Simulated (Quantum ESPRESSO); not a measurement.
# Angle-resolved view of the (110) face of bcc Ta (8-atom slab), part 3 of 5

Wanted: the bands by layer, the work function or ionisation potential, and valence spectra of the (110) face of bcc Ta (8-atom slab). Spin–orbit coupling is left out of the bands unless a step names it.

Quantum ESPRESSO 7.5; DFT, PBEsol, plane waves, ultrasoft GBRV pseudopotentials, scalar-relativistic.

So far, work function, upper face (eV): step 4 (planar potential and vacuum level) 4.83.

**5. Projected DOS and spectra**

projwfc.x splits the states by atom and shell, which the spectra need, since each shell has its own cross section.

Contents of projwfc.in:

```
&projwfc
  prefix = 'pes'
  outdir = './tmp'
  filpdos = 'pes'
  ngauss = 0
  degauss = 0.01102
  DeltaE = 0.05
  Emin = -20.38
  Emax = 21.62
/
```

The run is started by

```
$ OMP_NUM_THREADS=1 mpirun -n 4 projwfc.x -in projwfc.in > projwfc.out
```

The program printed:

```text
[banner, memory and clock lines left out]
Program PROJWFC v.7.5 starts

          URL

     ./tmp/pes.save/

     IMPORTANT: XC functional enforced from input :
     Exchange-correlation= PBESOL
                           (   1   4  10   8   0   0   0)
     Any further DFT definition will be discarded
     Please, verify this is what you really want

     negative rho (up, down):  7.649E-01 0.000E+00

     Gaussian broadening (read from input): ngauss,degauss=   0    0.011020

     Calling projwave ....
     one sub-group per band group will be used

     linear algebra parallelized on   4 procs

  Problem Sizes
  natomwfc =          104
  nx       =           52
  nbnd     =           61
  nkstot   =           73
  npwx     =         1728
  nkb      =          200

     Atomic states used for projection
     (read from pseudopotential files):

     state #   1: atom   1 (Ta ), wfc  1 (l=0 m= 1)
     state #   2: atom   1 (Ta ), wfc  2 (l=1 m= 1)
     state #   3: atom   1 (Ta ), wfc  2 (l=1 m= 2)
     state #   4: atom   1 (Ta ), wfc  2 (l=1 m= 3)
     state #   5: atom   1 (Ta ), wfc  3 (l=2 m= 1)
     state #   6: atom   1 (Ta ), wfc  3 (l=2 m= 2)
     state #   7: atom   1 (Ta ), wfc  3 (l=2 m= 3)
     state #   8: atom   1 (Ta ), wfc  3 (l=2 m= 4)
     state #   9: atom   1 (Ta ), wfc  3 (l=2 m= 5)
     state #  10: atom   1 (Ta ), wfc  4 (l=0 m= 1)
     state #  11: atom   1 (Ta ), wfc  5 (l=1 m= 1)
     state #  12: atom   1 (Ta ), wfc  5 (l=1 m= 2)
     state #  13: atom   1 (Ta ), wfc  5 (l=1 m= 3)
     state #  14: atom   2 (Ta ), wfc  1 (l=0 m= 1)
     state #  15: atom   2 (Ta ), wfc  2 (l=1 m= 1)
     state #  16: atom   2 (Ta ), wfc  2 (l=1 m= 2)
[...]
state #  97: atom   8 (Ta ), wfc  3 (l=2 m= 2)
     state #  98: atom   8 (Ta ), wfc  3 (l=2 m= 3)
     state #  99: atom   8 (Ta ), wfc  3 (l=2 m= 4)
     state # 100: atom   8 (Ta ), wfc  3 (l=2 m= 5)
     state # 101: atom   8 (Ta ), wfc  4 (l=0 m= 1)
     state # 102: atom   8 (Ta ), wfc  5 (l=1 m= 1)
     state # 103: atom   8 (Ta ), wfc  5 (l=1 m= 2)
     state # 104: atom   8 (Ta ), wfc  5 (l=1 m= 3)

 k =   0.0000000000  0.0000000000  0.0000000000
==== e(   1) =   -57.84882 eV ====
     psi = 0.440*[#   1]+0.440*[#  92]+0.038*[#  24]+0.038*[#  89]+0.006*[#  23]
          +0.006*[#  88]+0.004*[#  14]+0.004*[#  79]+0.004*[#   5]+0.004*[#  96]
          +0.003*[#  37]+0.003*[#  76]+0.001*[#  36]+0.001*[#  75]+0.001*[#  10]
          +0.001*[# 101]
    |psi|^2 = 1.000
==== e(   2) =   -57.84882 eV ====
     psi = 0.440*[#   1]+0.440*[#  92]+0.037*[#  24]+0.037*[#  89]+0.007*[#  23]
          +0.007*[#  88]+0.004*[#  14]+0.004*[#  79]+0.004*[#   5]+0.004*[#  96]
          +0.002*[#  37]+0.002*[#  76]+0.002*[#  36]+0.002*[#  75]+0.001*[#  10]
          +0.001*[# 101]
    |psi|^2 = 1.000
==== e(   3) =   -57.45114 eV ====
     psi = 0.196*[#  40]+0.196*[#  53]+0.159*[#  27]+0.159*[#  66]+0.087*[#  14]
          +0.087*[#  79]+0.017*[#  24]+0.017*[#  89]+0.011*[#  49]+0.011*[#  62]
          +0.008*[#  36]+0.008*[#  75]+0.007*[#  11]+0.007*[# 102]+0.005*[#  10]
          +0.005*[# 101]+0.004*[#  37]+0.004*[#  76]+0.004*[#  23]+0.004*[#  88]

    |psi|^2 = 1.000
==== e(   4) =   -57.43845 eV ====
     psi = 0.195*[#  14]+0.195*[#  79]+0.181*[#  27]+0.181*[#  66]+0.042*[#  50]
          +0.042*[#  63]+0.037*[#  40]+0.037*[#  53]+0.013*[#  24]+0.013*[#  89]
          +0.013*[#  11]+0.013*[# 102]+0.007*[#  37]+0.007*[#  76]+0.006*[#  10]
          +0.006*[# 101]+0.002*[#   1]+0.002*[#  92]+0.001*[#  23]+0.001*[#  36]
          +0.001*[#  75]+0.001*[#  88]
    |psi|^2 = 1.000
==== e(   5) =   -57.41301 eV ====
     psi = 0.238*[#  14]+0.238*[#  79]+0.158*[#  40]+0.158*[#  53]+0.058*[#  37]
          +0.058*[#  76]+0.017*[#  50]+0.017*[#  63]+0.011*[#  11]+0.011*[# 102]
          +0.008*[#  27]+0.008*[#  66]+0.003*[#   1]+0.003*[#  92]+0.003*[#  10]
          +0.003*[# 101]+0.002*[#  18]+0.002*[#  83]+0.001*[#   5]+0.001*[#  96]

    |psi|^2 = 1.000
==== e(   6) =   -57.38678 eV ====
     psi = 0.194*[#  14]+0.194*[#  79]+0.145*[#  40]+0.145*[#  53]+0.074*[#  27]
          +0.074*[#  66]+0.038*[#  37]+0.038*[#  76]+0.023*[#  50]+0.023*[#  63]
          +0.008*[#  11]+0.008*[# 102]+0.004*[#  24]+0.004*[#  89]+0.003*[#  18]
          +0.003*[#  83]+0.003*[#   1]+0.003*[#  92]+0.002*[#  23]+0.002*[#  88]
[...]
+0.001*[# 101]
    |psi|^2 = 1.000
==== e(   7) =   -57.35396 eV ====
     psi = 0.263*[#  27]+0.263*[#  66]+0.103*[#  14]+0.103*[#  79]+0.067*[#  40]
[...]
+0.001*[#  62]
    |psi|^2 = 1.000
==== e(   8) =   -57.33493 eV ====
     psi = 0.253*[#  40]+0.253*[#  53]+0.169*[#  27]+0.169*[#  66]+0.036*[#  14]
[...]
+0.001*[#  11]+0.001*[# 102]
    |psi|^2 = 1.000
==== e(   9) =   -24.72040 eV ====
     psi = 0.276*[#   2]+0.276*[#  93]+0.139*[#  15]+0.139*[#  80]+0.047*[#  28]
[...]
+0.005*[#  11]+0.005*[# 102]+0.002*[#  37]+0.002*[#  76]
    |psi|^2 = 1.000
==== e(  10) =   -24.71118 eV ====
     psi = 0.304*[#   2]+0.304*[#  93]+0.142*[#  15]+0.142*[#  80]+0.033*[#  28]
[...]
+0.001*[#  88]
    |psi|^2 = 1.000
==== e(  11) =   -24.46946 eV ====
     psi = 0.277*[#  41]+0.277*[#  54]+0.117*[#  28]+0.117*[#  67]+0.080*[#   2]
[...]
+0.001*[# 102]
    |psi|^2 = 1.000
==== e(  12) =   -24.26628 eV ====
     psi = 0.268*[#  28]+0.268*[#  67]+0.099*[#   2]+0.099*[#  93]+0.082*[#  41]
[...]
+0.003*[#  63]+0.001*[#  11]+0.001*[# 102]
    |psi|^2 = 1.000
==== e(  13) =   -24.00750 eV ====
     psi = 0.424*[#   3]+0.424*[#  94]+0.057*[#  16]+0.057*[#  81]+0.014*[#  12]
          +0.014*[# 103]+0.003*[#  29]+0.003*[#  68]
    |psi|^2 = 1.000
==== e(  14) =   -24.00743 eV ====
     psi = 0.423*[#   3]+0.423*[#  94]+0.057*[#  16]+0.057*[#  81]+0.014*[#  12]
          +0.014*[# 103]+0.003*[#  29]+0.003*[#  68]
    |psi|^2 = 1.000
==== e(  15) =   -23.98576 eV ====
     psi = 0.138*[#  41]+0.138*[#  54]+0.136*[#  15]+0.136*[#  80]+0.112*[#  28]
[...]
+0.002*[#  10]+0.002*[# 101]
    |psi|^2 = 1.000
==== e(  16) =   -23.76822 eV ====
     psi = 0.475*[#   4]+0.475*[#  95]+0.024*[#  13]+0.024*[# 104]
    |psi|^2 = 1.000
[...]
psi = 0.475*[#   4]+0.475*[#  95]+0.024*[#  13]+0.024*[# 104]
[...]
psi = 0.235*[#  15]+0.235*[#  80]+0.170*[#  41]+0.170*[#  54]+0.073*[#   2]
[...]
+0.004*[#  10]+0.004*[# 101]+0.002*[#  49]+0.002*[#  62]
[...]
+0.003*[#  38]+0.003*[#  77]
[...]
psi = 0.475*[#  17]+0.475*[#  82]+0.024*[#  26]+0.024*[#  91]
[...]
psi = 0.475*[#  17]+0.475*[#  82]+0.024*[#  26]+0.024*[#  91]
[...]
+0.002*[# 103]
[...]
+0.001*[#  75]+0.001*[# 102]
[...]
+0.017*[#  65]+0.001*[#  39]+0.001*[#  78]
[...]
+0.005*[#  25]+0.005*[#  90]+0.004*[#   3]+0.004*[#  94]
[...]
+0.019*[#  65]+0.004*[#  39]+0.004*[#  78]
[...]
+0.024*[#  78]+0.003*[#  52]+0.003*[#  65]
[...]
+0.020*[#  78]+0.011*[#  52]+0.011*[#  65]
[...]
+0.002*[#   1]+0.002*[#  92]
[...]
+0.001*[#  54]
[...]
+0.001*[#  15]+0.001*[#  80]
[...]
+0.001*[#  83]
[...]
+0.003*[#  79]+0.002*[#  28]+0.002*[#  67]
[...]
+0.001*[#  80]
[...]
+0.001*[#  40]+0.001*[#  53]+0.001*[#  92]+0.001*[#  93]
[...]
+0.107*[#  61]+0.100*[#   9]+0.100*[# 100]
[...]
+0.096*[#  74]+0.012*[#  48]+0.012*[#  61]
[...]
+0.071*[#  87]+0.034*[#  35]+0.034*[#  74]
[...]
+0.105*[#  61]+0.002*[#  22]+0.002*[#  87]
[...]
+0.001*[#  67]
[...]
+0.117*[#  61]+0.053*[#  22]+0.053*[#  87]
[...]
+0.146*[# 100]
[...]
+0.001*[#  40]+0.001*[#  53]+0.001*[#  93]
[...]
+0.001*[# 102]
[...]
+0.087*[# 100]+0.029*[#  48]+0.029*[#  61]
[...]
+0.001*[#  51]+0.001*[#  64]
[...]
k =   0.0000000000  0.0883883205  0.0000000000
[...]
+0.001*[#  11]+0.001*[# 102]
[...]
+0.005*[#  11]+0.005*[# 102]+0.001*[#  37]+0.001*[#  76]
[...]
+0.003*[#  38]+0.003*[#  77]
[...]
+0.001*[#  43]+0.001*[#  56]
[...]
+0.002*[#  88]+0.002*[#  93]+0.002*[#  28]+0.002*[#  67]
[...]
+0.001*[#  30]+0.001*[#  69]
[...]
+0.001*[#  28]+0.001*[#  67]
[...]
+0.005*[#  25]+0.005*[#  90]+0.004*[#   3]+0.004*[#  94]
[...]
+0.002*[#  52]+0.002*[#  65]+0.001*[#  41]+0.001*[#  54]
[...]
+0.001*[#  41]+0.001*[#  54]+0.001*[#  80]+0.001*[#  93]
[...]
+0.001*[#  53]+0.001*[#  73]+0.001*[#  92]+0.001*[# 104]
[...]
+0.001*[#  39]+0.001*[#  78]
[...]
+0.001*[#  38]+0.001*[#  77]
[...]
+0.001*[#  88]+0.001*[#  99]
[...]
+0.002*[#  62]+0.002*[#  80]+0.001*[#  23]+0.001*[#  88]
[...]
+0.001*[#  28]+0.001*[#  47]+0.001*[#  60]+0.001*[#  67]
[...]
k =   0.0000000000  0.1767766410  0.0000000000
[...]
+0.001*[# 101]+0.001*[# 104]+0.001*[#   1]+0.001*[#  92]
[...]
+0.002*[#  26]+0.002*[#  91]+0.001*[#  52]+0.001*[#  65]
[...]
+0.001*[#  43]+0.001*[#  56]+0.001*[#  30]+0.001*[#  69]
[...]
+0.003*[#  38]+0.003*[#  77]+0.001*[#  48]+0.001*[#  61]
[...]
k =   0.0000000000  0.2651649615  0.0000000000
[...]
+0.002*[#  39]+0.002*[#  78]+0.001*[#  23]+0.001*[#  88]
[...]
+0.001*[#  36]+0.001*[#  75]+0.001*[#  26]+0.001*[#  91]
[...]
+0.001*[#  52]+0.001*[#  65]
[...]
+0.002*[#  50]+0.002*[#  63]+0.002*[#  28]+0.002*[#  67]
[...]
+0.002*[#  67]+0.002*[#  41]+0.002*[#  54]
[...]
+0.002*[#  76]+0.001*[#  28]+0.001*[#  67]
[...]
+0.001*[#  89]+0.001*[#  44]+0.001*[#  57]
[...]
+0.001*[#  78]
[...]
+0.001*[#  71]+0.001*[#  22]+0.001*[#  87]
[...]
+0.001*[# 104]
[...]
+0.001*[# 103]
[...]
+0.001*[# 102]+0.001*[#  10]
[...]
+0.005*[#   3]+0.005*[#  94]+0.003*[#  25]+0.003*[#  90]
[...]
+0.001*[#  26]+0.001*[#  91]
[...]
+0.001*[#  76]+0.001*[#   7]+0.001*[#  98]
[...]
+0.040*[#  13]+0.040*[# 104]+0.023*[#
[... cut ...]
33]+0.006*[#  72]+0.005*[#   5]+0.005*[#  96]
[...]
+0.001*[#  24]
[...]
+0.001*[#  16]
[...]
+0.001*[#  26]+0.001*[#  91]
[...]
+0.001*[#  25]+0.001*[#  90]+0.001*[# 103]
[...]
+0.002*[#  99]+0.002*[# 102]+0.001*[#  52]+0.001*[#  65]
[...]
+0.001*[#  77]
[...]
+0.001*[# 104]
[...]
+0.001*[#  35]+0.001*[#  74]
[...]
+0.001*[#  56]+0.001*[#  83]
[...]
+0.001*[#  43]+0.001*[#  56]+0.001*[#  68]
[...]
+0.001*[#  80]+0.001*[#  14]+0.001*[#  36]+0.001*[#  75]
[...]
+0.001*[#  21]+0.001*[#  86]
[...]
+0.002*[# 102]+0.001*[#   4]+0.001*[#  95]
    |psi|^2 = 0.996
==== e(  54) =     9.91089 eV ====
     psi = 0.054*[#  20]+0.054*[#  85]+0.052*[#  51]+0.052*[#  64]+0.043*[#  12]
[...]
+0.002*[#  62]+0.002*[#  86]+0.001*[#  28]+0.001*[#  67]
    |psi|^2 = 0.995
==== e(  55) =    10.19639 eV ====
     psi = 0.097*[#  12]+0.097*[# 103]+0.051*[#   9]+0.051*[# 100]+0.041*[#  13]
[...]
+0.001*[#  31]+0.001*[#  43]+0.001*[#  56]+0.001*[#  70]
    |psi|^2 = 0.993
==== e(  56) =    10.23623 eV ====
     psi = 0.098*[#  12]+0.098*[# 103]+0.046*[#   9]+0.046*[# 100]+0.039*[#  13]
[...]
|psi|^2 = 0.993
==== e(  57) =    11.48307 eV ====
     psi = 0.114*[#   7]+0.114*[#  98]+0.057*[#  32]+0.057*[#  71]+0.052*[#   6]
[...]
|psi|^2 = 0.991
==== e(  58) =    11.59628 eV ====
     psi = 0.139*[#   7]+0.139*[#  98]+0.055*[#   6]+0.055*[#  97]+0.047*[#  20]
[...]
+0.001*[#  15]
    |psi|^2 = 0.991
==== e(  59) =    12.21380 eV ====
     psi = 0.089*[#  45]+0.089*[#  58]+0.079*[#  46]+0.079*[#  59]+0.055*[#   7]
[...]
|psi|^2 = 0.991
==== e(  60) =    12.75990 eV ====
     psi = 0.108*[#  33]+0.108*[#  72]+0.060*[#  48]+0.060*[#  61]+0.053*[#   5]
[...]
+0.004*[#  62]+0.002*[#  12]+0.002*[# 103]+0.002*[#  10]+0.002*[# 101]
          +0.001*[#   9]+0.001*[# 100]
    |psi|^2 = 0.992
==== e(  61) =    13.22591 eV ====
     psi = 0.114*[#   5]+0.114*[#  96]+0.058*[#  19]+0.058*[#  84]+0.040*[#  46]
          +0.040*[#  59]+0.038*[#  20]+0.038*[#  85]+0.038*[#  11]+0.038*[# 102]
          +0.033*[#  35]+0.033*[#  74]+0.029*[#  34]+0.029*[#  73]+0.028*[#  33]
          +0.028*[#  72]+0.018*[#  48]+0.018*[#  61]+0.018*[#  21]+0.018*[#  86]
          +0.016*[#   8]+0.016*[#  99]+0.008*[#  31]+0.008*[#  47]+0.008*[#  60]
          +0.008*[#  70]+0.008*[#  32]+0.008*[#  71]+0.005*[#  36]+0.005*[#  75]
          +0.004*[#   6]+0.004*[#  97]+0.003*[#   7]+0.003*[#  45]+0.003*[#  58]
          +0.003*[#  98]+0.003*[#  12]+0.003*[# 103]+0.003*[#  10]+0.003*[#  25]
          +0.003*[#  90]+0.003*[# 101]+0.002*[#  26
```

Elapsed: 10 s, on 4 MPI ranks of Intel Xeon at 2.50GHz (Skylake/Cascade Lake), shared host.

Numbers from this step:

| Property | Result |
| --- | --- |
| zero of energy | Fermi level |
| share of occupied states in no projected shell | 0.0015 of the occupied states in the window |
| DOS at the Fermi level | 9.794 states/eV/cell |

The DOS has structure finer than the step of the table below, so its rows give means over 0.5 eV, whole bins alone (the curve runs from -9.63 to 1.07 eV). Peaks (eV: height): total -2.93: 9.3, -1.43: 15.8, -0.33: 14; Ta 5d -2.93: 7.40, -1.43: 14.5, -0.33: 11.0; Ta 6p -4.43: 1.23, -0.33: 2.75; Ta 6s -4.33: 1.12, -0.43: 0.262.

The DOS by E, zero at the Fermi level; means over each step; values in states/eV/cell:

```tsv
E (eV)	total	Ta 5d	Ta 6p	Ta 6s
-8.5	0	0	0	4.1e-6
-8.0	0.0445	3.1e-5	0.00475	0.0396
-7.5	0.299	0.00114	0.0661	0.232
-7.0	0.480	0.00609	0.163	0.311
-6.5	0.688	0.0186	0.280	0.389
-6.0	0.928	0.0519	0.420	0.457
-5.5	1.13	0.108	0.527	0.490
-5.0	1.64	0.284	0.738	0.618
-4.5	3.36	1.38	1.05	0.917
-4.0	4.96	2.89	1.06	1.01
-3.5	6.37	4.45	1.03	0.886
-3.0	8.24	6.45	1.05	0.736
-2.5	5.06	4.21	0.529	0.317
-2.0	3.94	3.47	0.359	0.105
-1.5	13.0	11.9	0.968	0.0980
-1.0	11.2	9.83	1.18	0.143
-0.5	12.8	10.2	2.29	0.235
0.0	10.5	8.20	2.08	0.192
0.5	6.54	4.91	1.49	0.110
```

Sums over each group's atoms; a table of it gives point samples, which can step over narrow peaks. The DOS of the group by E, zero at the Fermi level; 7 of 15 lines; values in states/eV:

```tsv
E (eV)	other layers: Ta 5d	middle: Ta 5d	layer 1: Ta 5d	layer 3: Ta 5d	layer 2: Ta 5d	other layers: Ta 6p	middle: Ta 6p
-9.58	0	0	0	0	0	0	0
-9.18	0	0	0	0	0	0	0
-8.78	0	0	0	0	0	0	0
-8.38	0	0	0	0	0	0	0
-7.98	5.2e-6	0	2.5e-6	0	0	7.7e-4	3.6e-4
-7.38	7.5e-4	4.6e-4	2.9e-4	2.2e-4	2.4e-4	0.0327	0.0383
-6.98	0.00192	0.00178	7.4e-4	6.1e-4	5.7e-4	0.0568	0.0480
-6.58	0.00549	0.00455	0.00203	0.00175	0.00171	0.0952	0.0613
-6.18	0.0108	0.00844	0.00337	0.00430	0.00312	0.117	0.0860
-5.78	0.0268	0.0177	0.00909	0.0104	0.00724	0.183	0.122
-5.38	0.0476	0.0335	0.0140	0.0190	0.0146	0.200	0.158
-4.98	0.101	0.0660	0.032	0.0379	0.0310	0.274	0.182
-4.58	0.334	0.246	0.0836	0.127	0.124	0.366	0.284
-3.98	1.17	0.714	0.268	0.427	0.478	0.395	0.276
-3.58	1.61	1.14	0.446	0.508	0.652	0.397	0.265
-3.18	2.17	1.27	0.644	0.662	0.865	0.395	0.257
-2.78	2.17	1.61	0.643	0.72	0.807	0.319	0.230
-2.38	1.31	0.964	0.425	0.456	0.431	0.163	0.117
-1.98	1.19	0.551	0.478	0.322	0.394	0.121	0.0673
-1.58	4.61	2.90	1.31	1.59	1.71	0.356	0.253
-1.18	4.09	2.92	1.41	1.39	1.28	0.369	0.257
-0.58	3.78	2.44	1.67	1.16	0.946	0.815	0.483
-0.18	3.52	2.69	1.26	1.27	0.984	0.907	0.691
0.02	2.77	2.00	1.05	0.940	0.782	0.729	0.462
0.22	2.73	1.72	1.1	0.875	0.759	0.672	0.429
0.62	1.57	0.817	0.702	0.444	0.425	0.583	0.357
1.02	1.13	0.531	0.508	0.295	0.330	0.291	0.146
```

This run's widths, added to any smearing of the DOS itself: Gaussian 0.2 eV, Lorentzian 0.05 eV plus 0.08 an eV of depth. Intensity against binding energy, zero at the Fermi level; values in % of the maximum within 13 eV:

```tsv
binding energy (eV)	21.2 eV	60 eV	250 eV	1486.7 eV	5414.7 eV
-1.0	1.19	1.20	1.41	1.19	1.23
-0.5	2.38	2.42	2.73	2.39	2.45
0.0	44.1	44.2	48.4	44.1	45.0
0.5	88.1	91.4	95.8	87.3	88.7
1.0	82.6	84.0	85.2	82.3	82.7
1.5	94.0	94.2	94.4	94.0	94.0
2.0	34.6	36.0	37.9	34.4	34.8
2.5	36.7	36.5	45.0	37.3	38.5
3.0	48.5	48.3	65.2	49.6	52.0
3.5	35.5	35.4	56.5	37.0	39.9
4.0	23.5	22.9	46.8	25.3	28.6
4.5	12.6	12.0	33.8	14.2	17.3
5.0	5.05	4.79	21.1	6.15	8.53
5.5	2.63	2.46	15.7	3.53	5.45
6.0	1.59	1.48	12.8	2.37	4.00
6.5	1.01	0.949	10.3	1.67	2.98
7.0	0.671	0.647	7.89	1.20	2.21
7.5	0.460	0.456	5.30	0.826	1.50
8.0	0.333	0.331	2.50	0.498	0.800
8.5	0.261	0.258	1.21	0.332	0.466
9.0	0.214	0.211	0.778	0.255	0.335
9.5	0.180	0.178	0.569	0.208	0.263
```

Maxima picked by a test of local sharpness, so broad peaks and shoulders can be missing; peaks within 0.45 eV of a curve's cut are left out. Valence peaks, by row:

```tsv
photon energy (eV)	binding energy (eV)	height (% of the maximum within 13 eV)	main shell	its share (%)
21.2	2.953	49	Ta 5d	98.5
21.2	1.403	100	Ta 5d	99.23
21.2	0.4032	90.43	Ta 5d	97.93
60	2.953	48.81	Ta 5d	99.17
60	1.403	100	Ta 5d	99.74
60	0.4032	92.95	Ta 5d	99.29
250	3.003	65.61	Ta 5d	68.78
250	1.403	100	Ta 5d	93.36
250	0.4032	98.61	Ta 5d	84.87
1487	2.953	50.15	Ta 5d	96.1
1487	1.403	100	Ta 5d	99.07
1487	0.3532	89.85	Ta 5d	97.56
5415	2.953	52.43	Ta 5d	90.75
5415	1.403	100	Ta 5d	97.78
5415	0.3532	91.56	Ta 5d	94.35
```

Shapes are the site's partial DOS without matrix elements, which overweights lines from ligand s bands. The intensity, Ta L-beta5 by emission energy less the core level's binding energy, zero at the Fermi level; read off at these points:

```tsv
emission energy less the core level's binding energy (eV)	intensity, Ta L-beta5 (% of the unpolarised maximum)
-9.63	11.9
-9.33	12.9
-9.03	13.9
-8.73	15.1
-8.43	16.4
-8.13	17.8
-7.83	19.5
-7.53	21.4
-7.23	23.5
-6.93	25.9
-6.63	28.6
-6.33	31.7
-6.03	35.1
-5.73	38.9
-5.43	43.2
-5.13	47.9
-4.83	52.9
-4.53	58.2
-4.23	63.7
-3.93	69.2
-3.63	74.8
-3.33	80.1
-3.03	85.1
-2.73	89.7
-2.43	93.7
-2.13	96.8
-1.83	99.0
-1.53	100.0
-1.43	100.0
-1.23	99.5
-0.93	97.6
-0.63	94.3
-0.33	89.6
-0.03	83.8
0.27	77.3
0.57	70.5
0.87	63.7
1.17	57.2
1.47	51.1
```

Window up to 1.1 eV. Shell moments, by row:

```tsv
element	shell	occupied states an atom	centre of occupied part (eV)	rms width of occupied part (eV)	centre up to the window's top (eV)	rms width up to the window's top (eV)
Ta	6p	0.8096	-2.638	2	-2.047	2.181
Ta	5d	3.754	-1.758	1.24	-1.429	1.394
Ta	6s	0.4437	-4.248	1.701	-4.089	1.878
```

Recipe: projected DOS times atomic cross section and asymmetry factor (linear light, 0° from the polarisation), occupied states only, Fermi edge at 20 K, a Lorentzian width of 0.05 eV growing by 0.08 eV per eV of binding energy, and a resolution of 0.2 eV. Each atom is damped by exp[−depth/(λ cos θ)], θ = 0° from the normal, λ from the universal curve. The files freeze Ta 4f, so the spectra stop above those lines. Curves are cut 10 eV under the photon energy, above any shell that the free atom's threshold puts out of reach, or at the lower edge of the window: 9.7 eV at 21.2 eV, 9.7 eV at 60 eV, 9.7 eV at 250 eV, 9.7 eV at 1486.7 eV and 9.7 eV at 5414.7 eV. Matrix elements of the solid and inelastic losses aren't modelled, nor non-dipole terms, which matter above 3 keV.

(Part 3 of 5 ends here.)

[Logs are printed without paths, hosts, clocks, repeated set-up lines and the standing remarks that a program may print on its own settings, such as how far it seeks lower states.]

[Hosts, paths, dates, database ids (printed as entryN), source tags and the programs' standing remarks are cut or masked in the printed files.]

[Maps of the electrostatic potential energy from the unnamed code leave out the sawtooth potential of an applied field or a dipole correction, so their vacuum need not be flat; work functions include it.]
